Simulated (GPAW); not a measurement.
Entries from a set of simulations; values are calculated unless marked as measured.

**Ballistic transport through H2 in line between two Cu chains, cheap and dear**

The cell holds 12 atoms: 10 Cu and 2 H. Its edges and angles: a = 9.000 Å, b = 9.000 Å, c = 24.316 Å, α = 90.0°, β = 90.0°, γ = 90.0°. Regions: left lead, 5 atoms (5 Cu); channel, 2 atoms (2 H); right lead, 5 atoms (5 Cu). Vacuum lies along a and b. The structure is stacked along c, and the current runs across the ab planes.

| Quantity | Value |
| --- | --- |
| method | GPAW LCAO, PAW setups; Landauer transmission from Green's functions with principal layers (ASE), zero bias (and 1 further level or step) |
| program | GPAW 26.7.0 |
| settings of one run | DZP basis, PBE, grid spacing 0.2 Å, smearing width 0.1 eV, energies (-2, 2, 0.05) eV, broadening 0.0001 eV, 1×1×3 SCF mesh, 16 k-points along the leads, period 6.9 Å, temperature 500 K, bias (0.1, 0.2, 0.5, 1, 1.5, 2) V |
| cost | 6 runs, 1.8 min in all on 1 thread of Arm Neoverse V2, shared host (the runs of this entry) |
| notes | The geometry was built from estimated bond lengths and not relaxed, so the numbers describe this model structure. The currents use the zero-bias T(E) throughout, which holds only while the bias is small against the distance to the nearest feature. |
| conductance | 0.742 G₀ |
| transmission at the Fermi level, mean of the spins | 0.735 |

In the dzp basis the junction conducts 0.742 G₀ at 500 K, with T = 0.735 a spin at the Fermi level; the sz basis reaches that conductance within 10 %. At the Fermi level one eigenchannel carries the current (0.74).

[Hosts, paths, dates, database ids (printed as entryN), source tags and the programs' standing remarks are cut or masked in the printed files.]
